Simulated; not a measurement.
# NaCl (model cell, started as NiAs type): phonons and vibrational spectra, part 2 of 2

Wanted: phonon frequencies of NaCl (model cell, started as NiAs type) and what follows from them.

DFT PBEsol, scalar-relativistic, plane waves, PAW.

So far: Starting point; Bringing the structure to rest. The relaxed cell has a = 3.885, c = 6.748 Å (conventional setting).

The structure was built from a prototype and need not be the compound's stable phase.

## (3) Bringing the structure to rest

The relaxation is repeated from its end on the same settings, as a check that it has come to rest.

input.yaml

```yaml
crystal:
  lattice:
    - [3.8849606516, 0.0, 0.0]
    - [-1.9424803258, 3.364474617, 0.0]
    - [0.0, 0.0, 6.7481349738]
  atoms:
    - { symbol: Na, position: [0.0, 0.0, 0.0] }
    - { symbol: Na, position: [0.0, 0.0, 0.5] }
    - { symbol: Cl, position: [0.3333333333, 0.6666666667, 0.25] }
    - { symbol: Cl, position: [0.6666666667, 0.3333333333, 0.75] }
kpoints:
  mp_grid: { grid: [6, 6, 4] }
hamiltonian:
  xc: pbesol
scf:
  occupations: { method: gaussian, width: 0.02 }
output:
  forces: true
  stress: true
  eigenvalues: true
relax:
  adjacent_minimum: "off"
  f_tol: 0.005
  max_steps: 80
  cell: { stress_tol: 0.05 }
```

Run with:

```
$ dft run input.yaml --threads 4 --pin off --max-ram 7168MiB --backend cpu --events-out ev --progress --plain --runs-dir out
```

Numbers of over 12 decimals in the logs are rounded to 6 here.

Output:

```text
[...]
Crystal: 4 atoms, lattice volume = 88.204 Å³
Basis set: ecut = 420 eV, 1727 PW (Γ), exchange–correlation on 54×54×96 points (8 copies of the dense FFT grid, shifted against one another)
Bands: 20, of which v1, the nominal top of the filled ones, is band 16 counted from 1 (15 counted from 0)
Symmetry: 24 space group operations
[...]
k-points: 21 of 144
[...]
--- Relaxed structure (1 steps of the walk, 1 accepted, 1 SCFs on fresh bases) ---
[...]
cell:  # Å, volume = 88.2039 Å³
    - [3.884961, 0.0, 0.0]
    - [-1.942480, 3.364475, 0.0]
    - [0.0, 0.0, 6.7481349738]
  atoms:
    - { symbol: Na, position: [0.0, 0.0, 0.0] }
    - { symbol: Na, position: [0.0, 0.0, 0.5] }
    - { symbol: Cl, position: [0.333333, 0.666667, 0.25] }
    - { symbol: Cl, position: [0.666667, 0.333333, 0.750000] }
[key lines of the parts left out:]
SCF converged after 7 iterations
Free energy (F): -5080.471686 eV
Fermi energy:    3.715908 eV
P = ⅓ Tr σ = 0.0013 GPa (0.013 kbar)
```

It took 1.6 s on 4 threads of Arm Neoverse V2, shared host; peak memory 0.36 GiB; 4.8 s of CPU time.

Little changed from the start: no atom moved by 0.005 Å and no cell edge by 0.1 %.

Numbers from this step:

```yaml
pressure: 0.001349 GPa
```

In this step the volume went from 22.05 to 22.05 Å³/atom.

## (4) Relaxing to small forces for the phonons

Phonons need a cell at rest on their own settings, so the relaxation is repeated with tight tolerances on forces and stress on the k mesh and occupations of the first response run.

input.yaml, as its differences from that of step 3:

```diff
@@ -15,3 +15,3 @@
 scf:
-  occupations: { method: gaussian, width: 0.02 }
+  occupations: { method: fixed }
 output:
@@ -22,4 +22,4 @@
   adjacent_minimum: "off"
-  f_tol: 0.005
-  max_steps: 80
-  cell: { stress_tol: 0.05 }
+  f_tol: 0.001
+  max_steps: 60
+  cell: { stress_tol: 0.01 }
```

Output:

```text
[...]
Crystal: 4 atoms, lattice volume = 88.204 Å³
Basis set: ecut = 420 eV, 1727 PW (Γ), exchange–correlation on 54×54×96 points (8 copies of the dense FFT grid, shifted against one another)
Bands: 20, of which v1, the nominal top of the filled ones, is band 16 counted from 1 (15 counted from 0)
Symmetry: 24 space group operations
[...]
k-points: 21 of 144
[...]
--- Relaxed structure (1 steps of the walk, 1 accepted, 1 SCFs on fresh bases) ---
[...]
cell:  # Å, volume = 88.2039 Å³
    - [3.884961, 0.0, 0.0]
    - [-1.942480, 3.364475, 0.0]
    - [0.0, 0.0, 6.7481349738]
  atoms:
    - { symbol: Na, position: [0.0, 0.0, 0.0] }
    - { symbol: Na, position: [0.0, 0.0, 0.5] }
    - { symbol: Cl, position: [0.333333, 0.666667, 0.25] }
    - { symbol: Cl, position: [0.666667, 0.333333, 0.750000] }
[key lines of the parts left out:]
SCF converged after 7 iterations
Free energy (F): -5080.471686 eV
Fermi energy:    1.266508 eV
P = ⅓ Tr σ = 0.0014 GPa (0.014 kbar)
```

Elapsed: 1.5 s, on 4 threads; peak memory 0.35 GiB.

Little changed from the start: no atom moved by 0.005 Å and no cell edge by 0.1 %.

Numbers from this step:

| Item | Value |
| --- | --- |
| pressure | 0.001350 GPa |

The forces vanish by symmetry and the pressure is 0.001 GPa, within the tolerances set. The cell now holds 22.05 Å³/atom.

## (5) Phonons on a q mesh

The mesh has a single point along some directions, so zone-edge points there are not solved. Linear response on a 2×2×1 q mesh gives force constants as far as a supercell of that size would.

input.yaml, the sections that differ from step 4:

```yaml
output:
  eigenvalues: true
phonons:
  method: dfpt
  dielectric: true
  rigid_motions: translations
  raman: true
  qmesh: [2, 2, 1]
  temperatures: { t_max: 1000, t_step: 50 }
  qpath:
    path:
      - [[0.0, 0.0, 0.0], [0.5, 0.0, 0.0], [0.33333333, 0.33333333, 0.0], [0.0, 0.0, 0.0], [0.0, 0.0, 0.5], [0.5, 0.0, 0.5], [0.33333333, 0.33333333, 0.5], [0.0, 0.0, 0.5]]
      - [[0.5, 0.0, 0.5], [0.5, 0.0, 0.0]]
      - [[0.33333333, 0.33333333, 0.5], [0.33333333, 0.33333333, 0.0]]
    npoints: 10
# crystal, kpoints, hamiltonian, scf: as in step 4
# relax: removed
```

Output:

```text
Warning: phonons: the dynamical matrix that this run interpolates holds no multipole term above the dipole-dipole one, and a site of this crystal is no centre of inversion, so its interpolated transverse optical and acoustic branches and sound speeds can stay off near Gamma, and the density of states and the thermodynamics with them. What a run solves at a wave vector of phonons.qpoints, Gamma apart, where the deck admits one, is free of this, and under fd what a larger phonons.supercell samples
[...]
Crystal: 4 atoms, lattice volume = 88.204 Å³
Basis set: ecut = 420 eV, 1727 PW (Γ), exchange–correlation on 54×54×96 points (8 copies of the dense FFT grid, shifted against one another)
Bands: 20, of which v1, the nominal top of the filled ones, is band 16 counted from 1 (15 counted from 0)
Symmetry: 24 space group operations
k-points: 47 of 144 (irreducible under 2 space group operations, time reversal used)
[...]
SCF iter   1: F=—  HF=-5080.478799 eV  |F-HF|=—  |Δ(HF+E_count)|=         —  Δρ=3.09e-3  dr2=9.34e-3  ethr=1.77e-3  ⟨swp⟩=4.7  Hψ=3437  notcnv=0  defer=91
[...]
SCF iter   9: F=-5080.471686 eV  HF=-5080.471686 eV  |F-HF|=8.19e-12  |Δ(HF+E_count)|=  2.31e-10  Δρ=9.76e-8  dr2=9.21e-12  ethr=1.00e-12  ⟨swp⟩=4.6  Hψ=4981  notcnv=0
SCF 1 converged in 9 iterations: F = -5080.471686 eV  dr2 = 9.21e-12
[...]
DFPT response loops at Γ: preconditioner auto → Resta (q_TF=auto, 2.304 Å⁻¹)  ε∞=3.5 (no band partly filled); β = 1.00, the filter's whole step (`scf.mixing.beta` (0.50) is not read by the response loops at its default; to damp them type it under 1.00, their step now; it binds the ground state too); Broyden in place of MSR1
── the response to a field inside a basis, on 8×8×4 k-points: an SCF that follows is theirs, and a resumed run solves both again ──
Bands: 17, of which v1, the nominal top of the filled ones, is band 16 counted from 1 (15 counted from 0)
k-points: 40 of 256 (irreducible under 8 space group operations)
[...]
Eigensolver: Dense (40 Hₖ)
SCF iter   1: F=—  HF=-5080.467039 eV  |F-HF|=—  |Δ(HF+E_count)|=         —  Δρ=1.13e-4  dr2=1.67e-6  ethr=1.00e-1
[...]
SCF iter   5: F=-5080.467043 eV  HF=-5080.467043 eV  |F-HF|=5.46e-12  |Δ(HF+E_count)|=  1.16e-10  Δρ=8.01e-8  dr2=6.49e-12  ethr=1.00e-12
SCF 1 converged in 5 iterations: F = -5080.467043 eV  dr2 = 6.49e-12
DFPT response loops at Γ: preconditioner auto → none (the input reference at scf.mixing.eps_inf says where Resta's filter doesn't serve); β = 0.50; Broyden in place of MSR1
[...]
NSCF: frozen V_eff on 21 k-points
[...]
DFPT response loops at q = (0, -0.5, 0) (fractional): preconditioner auto → Resta (q_TF=auto, 2.304 Å⁻¹)  ε∞=3.5 (no band partly filled); β = 1.00, the filter's whole step (`scf.mixing.beta` (0.50) is not read by the response loops at its default; to damp them type it under 1.00, their step now; it binds the ground state too); Broyden in place of MSR1
SCF converged after 9 iterations
Free energy (F): -5080.471686 eV
[...]
Internal energy: -5080.471686 eV  (E = F + TS)
E sigma→0 (E₀):  -5080.471686 eV
Fermi energy:    1.266506 eV
[...]
--- Band table (eV; the first three rows and the last of 47) ---
  k-point 0: bands = [... 12 lower, 1.0471, 1.0471, 1.2665, 1.2665, 6.1653, 8.4293, 11.2382, 11.3952]
  k-point 1: bands = [... 12 lower, 1.0782, 1.0782, 1.2333, 1.2333, 6.6573, 8.2953, 11.0502, 11.0552]
  k-point 2: bands = [... 12 lower, 1.1547, 1.1547, 1.1547, 1.1547, 7.6437, 7.6437, 10.8088, 10.8088]
  k-point 46: bands = [... 12 lower, 0.2399, 0.4597, 0.6040, 0.7587, 8.8623, 9.6507, 9.9913, 10.5358]
--- Phonons (Γ-DFPT): 4 representative perturbations + reference, on 47 of 144 k-points (Σ response iterations 13) ---
  k mesh reduced under 2 symmetry operations, with k and −k counted as one. Each operation leaves every solved perturbation unchanged. A smaller set is not considered because the run solves the response to a homogeneous field
  ASR residual: 1.469e-4 → 0.000e0 eV/Å²; symmetrization residual: 7.917e-6 eV/Å²
  ASR residual per site (eV/Å²): 2.79e-5 2.79e-5 1.47e-4 1.47e-4
  Γ frequencies (cm⁻¹): 0.00 0.00 0.00 110.51 110.51 118.08 118.08 161.95 161.95 171.13 171.38 240.43
  ε∞ (high-frequency dielectric tensor):
        2.565102     0.000000     0.000000
        0.000000     2.565102     0.000000
        0.000000     0.000000     2.563110
  ε⁰ (static dielectric tensor: ions relaxed, cell fixed):
        6.125730    -0.000000    -0.000000
       -0.000000     6.125730    -0.000000
       -0.000000    -0.000000     5.943116
  ε⁰ − ε∞ (ionic part):
        3.560628    -0.000000    -0.000000
       -0.000000     3.560628    -0.000000
       -0.000000    -0.000000     3.380006
  softest optical mode at Γ: 110.51 cm⁻¹; the repairs (sum rule, projections) moved no ω² at Γ by more than (1.50 cm⁻¹)²
  Born effective charges Z* (e; rows j = field, columns β = displacement):
    site 0:
         1.08043   -0.00000   -0.00000
         0.00000    1.08043    0.00000
         0.00000    0.00000    1.11394
    site 1:
         1.08043   -0.00000    0.00000
         0.00000    1.08043   -0.00000
        -0.00000   -0.00000    1.11394
    site 2:
        -1.08043   -0.00000    0.00000
         0.00000   -1.08043    0.00000
         0.00000    0.00000   -1.11394
    site 3:
        -1.08043    0.00000    0.00000
        -0.00000   -1.08043    0.00000
         0.00000    0.00000   -1.11394
  Z* charge neutrality: 1.030e-3 e pre-enforcement
  solved inside a basis spanned on kpoints, on 8×8×4 k-points: ε∞ is read to err by 5.2e-3, Z* by 1.0e-2 e (field_mesh: kpoints solves on kpoints); Z* is corrected for what the basis lacks
  Raman tensors (in the event stream and the table raman_tensors.tsv): an entry may err by 8.4e-4 Å², one of the second-order susceptibility by 4.4e-21 pm/V (basis, points and sum rule); their sum over the sites missed zero by 5.551e-17 Å² ahead of its enforcement
  optical modes at Γ without the LO–TO term, one row a degenerate level:
      ω (cm⁻¹)  modes    IR ((D/Å)²/amu)  static Raman (Å⁴/amu)  depolarisation
        110.51      2             0.0000                 0.0686           0.750
        118.08      2             0.0000                 0.0000               —
        161.95      2             7.7245                 0.0000               —
        171.13      1             0.0000                 0.0000               —
        171.38      1             4.1055                 0.0000               —
        240.43      1             0.0000                 0.0000               —
  optical modes at Γ + LO–TO along q̂ = [1.0000, 0.0000, 0.0000]:
      ω (cm⁻¹)  modes    IR ((D/Å)²/amu)  static Raman (Å⁴/amu)  depolarisation
        110.51      2             0.0000                 0.0686           0.750
        118.08      2             0.0000                 0.0000               —
        161.95      1             3.8623                 0.0000               —
        171.13      1             0.0000                 0.0000               —
        171.38      1             4.1055                 0.0000               —
        240.43      1             0.0000                 0.0000               —
        250.28      1             3.8623                 0.0000               —
  optical modes at Γ + LO–TO along q̂ = [0.0000, 1.0000, 0.0000]:
      ω (cm⁻¹)  modes    IR ((D/Å)²/amu)  static Raman (Å⁴/amu)  depolarisation
        110.51      2             0.0000                 0.0686           0.750
        118.08      2             0.0000                 0.0000               —
        161.95      1             3.8623                 0.0000               —
        171.13      1             0.0000                 0.0000               —
        171.38      1             4.1055                 0.0000               —
        240.43      1             0.0000                 0.0000               —
        250.28      1             3.8623                 0.0000               —
  optical modes at Γ + LO–TO along q̂ = [0.0000, 0.0000, 1.0000]:
      ω (cm⁻¹)  modes    IR ((D/Å)²/amu)  static Raman (Å⁴/amu)  depolarisation
        110.51      2             0.0000                 0.0686           0.750
        118.08      2             0.0000                 0.0000               —
        161.95      2             7.7245                 0.0000               —
        171.13      1             0.0000                 0.0000               —
        240.43      1             0.0000                 0.0000               —
        260.97      1             4.1055                 0.0000               —
--- Phonons (arbitrary-q DFPT): 2 irreducible q on the 2×2×1 mesh ---
  q = [0.0000, 0.0000, 0.0000] (star 1, of the zone-centre solve; hermiticity 4.54e-6, symmetrization 5.05e-7): -0.00 -0.00 0.00 110.51 110.51 118.08 118.08 161.95 161.95 171.13 171.38 240.43
  q = [0.0000, -0.5000, 0.0000] (star 3, 6 solved perturbations in 258 linear systems a pass and spin channel, the states on 47 of 144 k-point pairs; hermiticity 3.82e-6, symmetrization 1.97e-13): 75.24 101.05 115.93 122.12 127.90 137.71 138.63 167.98 169.27 174.23 191.02 217.60
  sum rule: each row above includes the acoustic sum rule's correction from the zone centre's row sums; it moved no ω² by more than (1.06 cm⁻¹)²
  mesh force constants: q→R imaginary residual 1.15e-17; ASR residual 1.469e-4 → 0.000e0 eV/Å²; symmetrization residual 2.665e-15 eV/Å²
  interpolated dispersion: 94 rows × 12 modes
  density of states and harmonic sums: on the 18×18×9 q-mesh, interpolated from the force constants of a 2×2×1 supercell (with the dipole–dipole term)
  largest difference from the sums on the solved wave vectors: F 1.48e-1 eV, S 2.12e-4 and C_V 6.44e-5 eV/K
  zero-point energy: 0.106090 eV/cell   skipped modes (ω ≤ 0): 3   left out of the sums: 8.57e-5 of the cell's modes: C_V's classical limit lies that fraction below 3 k_B per atom; for a crystal, a wire or a layer, F and S can be off by more, and a phonons.interpolated_qmesh denser along its periods is the remedy for the sampling
```

Elapsed: 2.2 min, on 4 threads; peak memory 1.1 GiB; 8.5 min of CPU time.

The column dr2 measures how far the density is from self-consistency, as an energy; F and HF (Harris–Foulkes) agree once it is small.

Numbers from this step:

| Property | Result |
| --- | --- |
| sum-rule residual before enforcement | 1.47e-4 eV/Å² |
| miss of the charge sum rule | 0.001030 e |
| estimated error of the dielectric tensor | 0.005159 |
| estimated error of the Born charges | 0.01015 e |
| point group | 6/mmm |
| highest optical mode at the zone centre (no LO-TO term) | 240.4 cm⁻¹ |
| lowest optical zone-centre mode | 110.5 cm⁻¹ |
| mean high-frequency dielectric constant | 2.564 |
| largest Born charge (third of the trace) | 1.092 e |
| mean static dielectric constant | 6.065 |
| top of the zone-centre spectrum with the field | 261.0 cm⁻¹ |
| lowest mode on the q mesh (acoustic modes at Γ apart) | 75.24 cm⁻¹ |
| highest frequency at a solved wavevector (no LO-TO term at Γ) | 240.4 cm⁻¹ |

Optical modes at the zone centre, without and with the macroscopic field of the longitudinal modes; each column is sorted by frequency, so a row need not hold one and the same mode. Modes with and without the field, by row:

```csv
rank among optical modes,no field (cm⁻¹),"q along (1, 0, 0) (cm⁻¹)","q along (0, 0, 1) (cm⁻¹)"
1,110.5,110.5,110.5
2,110.5,110.5,110.5
3,118.1,118.1,118.1
4,118.1,118.1,118.1
5,161.9,161.9,161.9
6,161.9,171.1,161.9
7,171.1,171.4,171.1
8,171.4,240.4,240.4
9,240.4,250.3,261
```

Born charge (rows field, columns displacement) (e), principal values of the symmetric part by kind of site:

| atom | atoms with these values | low | middle | high | mean |
| --- | --- | --- | --- | --- | --- |
| Na1 | 2 | 1.08 | 1.08 | 1.11 | 1.09 |
| Cl3 | 2 | -1.11 | -1.08 | -1.08 | -1.09 |

In full for Cl3:

```
-1.08  0.00  0.00
 0.00 -1.08  0.00
 0.00  0.00 -1.11
```

High-frequency dielectric tensor:

```
2.57 0.00 0.00
0.00 2.57 0.00
0.00 0.00 2.56
```

Static dielectric tensor (ions relaxed, fixed cell):

```
6.13 0.00 0.00
0.00 6.13 0.00
0.00 0.00 5.94
```

Transverse modes. Lines of the infrared spectrum (strongest = 100):

```
position (cm⁻¹)  lines merged  relative intensity
            110             1                 0.0
            118             1                 0.0
            162             1                 100
            171             2                  53
            240             1                 0.0
```

Activity x (w_L - w)^4 (n + 1)/w, 532 nm, 300 K; modes without the macroscopic field alone. Raman lines, with heights relative to the strongest:

| position (cm⁻¹) | lines merged | relative intensity |
| --- | --- | --- |
| 110 | 1 | 100 |
| 118 | 1 | 0.0 |
| 162 | 1 | 0.0 |
| 171 | 2 | 0.0 |
| 240 | 1 | 0.0 |

Frequencies (cm⁻¹) solved at each irreducible wavevector; negative means imaginary. Frequencies by wavevector, by row:

```csv
q in reciprocal lattice units,star,mode 1,mode 2,mode 3,mode 4,mode 10,mode 11,mode 12
0 0 0,1,0,0,0,110.5,171.1,171.4,240.4
0 -0.5 0,3,75.2,101,115.9,122.1,174.2,191,217.6
```

Symmetry leaves 2 wavevectors to solve. The lowest mode among them, the acoustic zeros apart, lies at q = (0, -0.5, 0) and is real, 75.2 cm⁻¹.

## (6) Another isotope

An isotope changes the mass and not the force constants, so no new electronic calculation is needed; the shifts show which modes move this element.

The same force constants with the mass of Cl changed from 35.450 to 36.966 u (phonopy, no LO-TO term). Both lists are sorted by frequency; levels can cross, so a row need not hold one and the same mode. Modes under 3 cm⁻¹ are left out. Isotope shifts, by row:

| q | rank | natural mass (cm⁻¹) | changed mass (cm⁻¹) |
| --- | --- | --- | --- |
| 0 0 0 | 4 | 110.5 | 108.2 |
| 0 0 0 | 5 | 110.5 | 108.2 |
| 0 0 0 | 6 | 118.1 | 118.1 |
| 0 0 0 | 7 | 118.1 | 118.1 |
| 0 0 0 | 8 | 161.9 | 160.6 |
| 0 0 0 | 9 | 161.9 | 160.6 |
| 0 0 0 | 10 | 171.1 | 167.6 |
| 0 0 0 | 11 | 171.4 | 170 |
| 0 0 0 | 12 | 240.4 | 240.4 |
| 0 -0.5 0 | 1 | 75.24 | 74.41 |
| 0 -0.5 0 | 2 | 101 | 100 |
| 0 -0.5 0 | 3 | 115.9 | 113.5 |
| 0 -0.5 0 | 4 | 122.1 | 119.6 |
| 0 -0.5 0 | 5 | 127.9 | 127.9 |
| 0 -0.5 0 | 6 | 137.7 | 135.6 |
| 0 -0.5 0 | 7 | 138.6 | 138.4 |
| 0 -0.5 0 | 8 | 168 | 165.8 |
| 0 -0.5 0 | 9 | 169.3 | 166.3 |
| 0 -0.5 0 | 10 | 174.2 | 172.7 |
| 0 -0.5 0 | 11 | 191 | 190.4 |
| 0 -0.5 0 | 12 | 217.6 | 217.1 |

A mode of this element alone would shift by -2.07 %. The highest zone-centre frequency without the field goes from 240.4 to 240.4 cm⁻¹ (+0.0 %). The product of the frequency ratios over all optical modes at Γ is 0.916; the product rule, (m/m′)^(3k/2) (M′/M)^(3/2) with k = 2 such atoms and M the mass of the cell, gives 0.916.

## (7) What came out

```yaml
space_group_after_relaxation_within_0p01_a: P6_3/mmc
volume_per_atom: 22.1 Å³
gap_on_the_k_mesh: 4.90 eV
highest_optical_mode_at_the_zone_centre_no_lo_to_term: 240 cm⁻¹
top_of_the_zone_centre_spectrum_with_the_field: 261 cm⁻¹
lowest_optical_zone_centre_mode: 111 cm⁻¹
mean_high_frequency_dielectric_constant: 2.56
mean_static_dielectric_constant: 6.06
largest_born_charge_third_of_the_trace: 1.09 e
lowest_mode_on_the_q_mesh_acoustic_modes_at_gamma_apart: 75.2 cm⁻¹
imaginary_modes_on_the_2x2x1_q_mesh: none
```

In words: The structure is a minimum as far as tested: no mode is imaginary at the 2 irreducible wavevectors of the 2×2×1 mesh, and the softest away from the acoustic zeros lies at 75 cm⁻¹. Without the field, the optical modes at Γ span 111 to 240 cm⁻¹. With the macroscopic field of the longitudinal modes the top of the zone-centre spectrum lies at 261 cm⁻¹, against 240 cm⁻¹ without it. Lattice motion raises the mean dielectric constant from 2.564 to 6.065. The strongest infrared line is at 162 cm⁻¹. Averaged over orientations, the strongest Raman line at 532 nm and 300 K is at 110 cm⁻¹. The q mesh is too sparse to interpolate, so only the solved wavevectors are given. The program warns that the interpolation holds no quadrupole term, so branches close to Γ can be off in this crystal. The starting cell was built on a prototype and not taken from a measurement, so the phase need not exist. These are harmonic frequencies at zero temperature: anharmonic shifts, linewidths and thermal expansion are left out.

[Logs are printed without paths, hosts, clocks, repeated set-up lines and the standing remarks that a program may print on its own settings, such as how far it seeks lower states.]

[Hosts, paths, dates, database ids (printed as entryN), source tags and the programs' standing remarks are cut or masked in the printed files.]
